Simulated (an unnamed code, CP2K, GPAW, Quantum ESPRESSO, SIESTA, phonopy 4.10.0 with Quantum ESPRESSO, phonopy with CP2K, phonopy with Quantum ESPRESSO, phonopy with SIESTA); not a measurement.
BaZr, space group Pm-3m: vibrational modes at Γ.

Level of theory: DFT LDA, scalar-relativistic, plane waves, JTH PAW pseudopotentials, in phonopy 4.10.0 with Quantum ESPRESSO 7.5. Run with X LDA, P JTH PAW, cutoff 40 Ry, smearing width 0.00735 Ry, 10×10×10 k-mesh, own relaxed cell on, 1×1×1 supercell, displacement 0.02 Å, n displaced cells 2.

No LO-TO term; unit eigenvectors of the mass-weighted matrix. Modes at Γ, with each element's share of the kinetic energy:

```tsv
mode	frequency (cm⁻¹)	symmetry	Ba %	Zr %
1	0.0	T1u	60	40
2	0.0	T1u	60	40
3	0.0	T1u	60	40
4	121.1	T1u	40	60
5	121.1	T1u	40	60
6	121.1	T1u	40	60
```

Displacements in mode 6 (121.1 cm⁻¹), the largest set to 1:
```
Ba1  0.00  0.00 -0.66
Zr2  0.00  0.00  1.00
```

Q: What are the main numbers here, and why do they look so?

2 atoms give 6 modes, of which three are translations at zero and 3 are optical. In the optical mode the centre of mass rests, so Zr takes the share M(Ba)/(M(Zr) + M(Ba)) = 60 % of the kinetic energy. The highest mode in this list at Γ, 121.1 cm⁻¹, has its largest share on Zr (60 % of the kinetic energy).

The run (Quantum ESPRESSO, forces on displaced supercells, LDA, BaZr, 2 atoms, k-mesh 10×10×10, supercell 1×1×1) took 27 s on 4 threads of Arm Neoverse V2, shared host.

[Host names and launcher messages were left out of these logs when they were recorded.]

[Logs are printed without paths, hosts, clocks, repeated set-up lines and the standing remarks that a program may print on its own settings, such as how far it seeks lower states.]

[Hosts, paths, dates, database ids (printed as entryN), source tags and the programs' standing remarks are cut or masked in the printed files.]
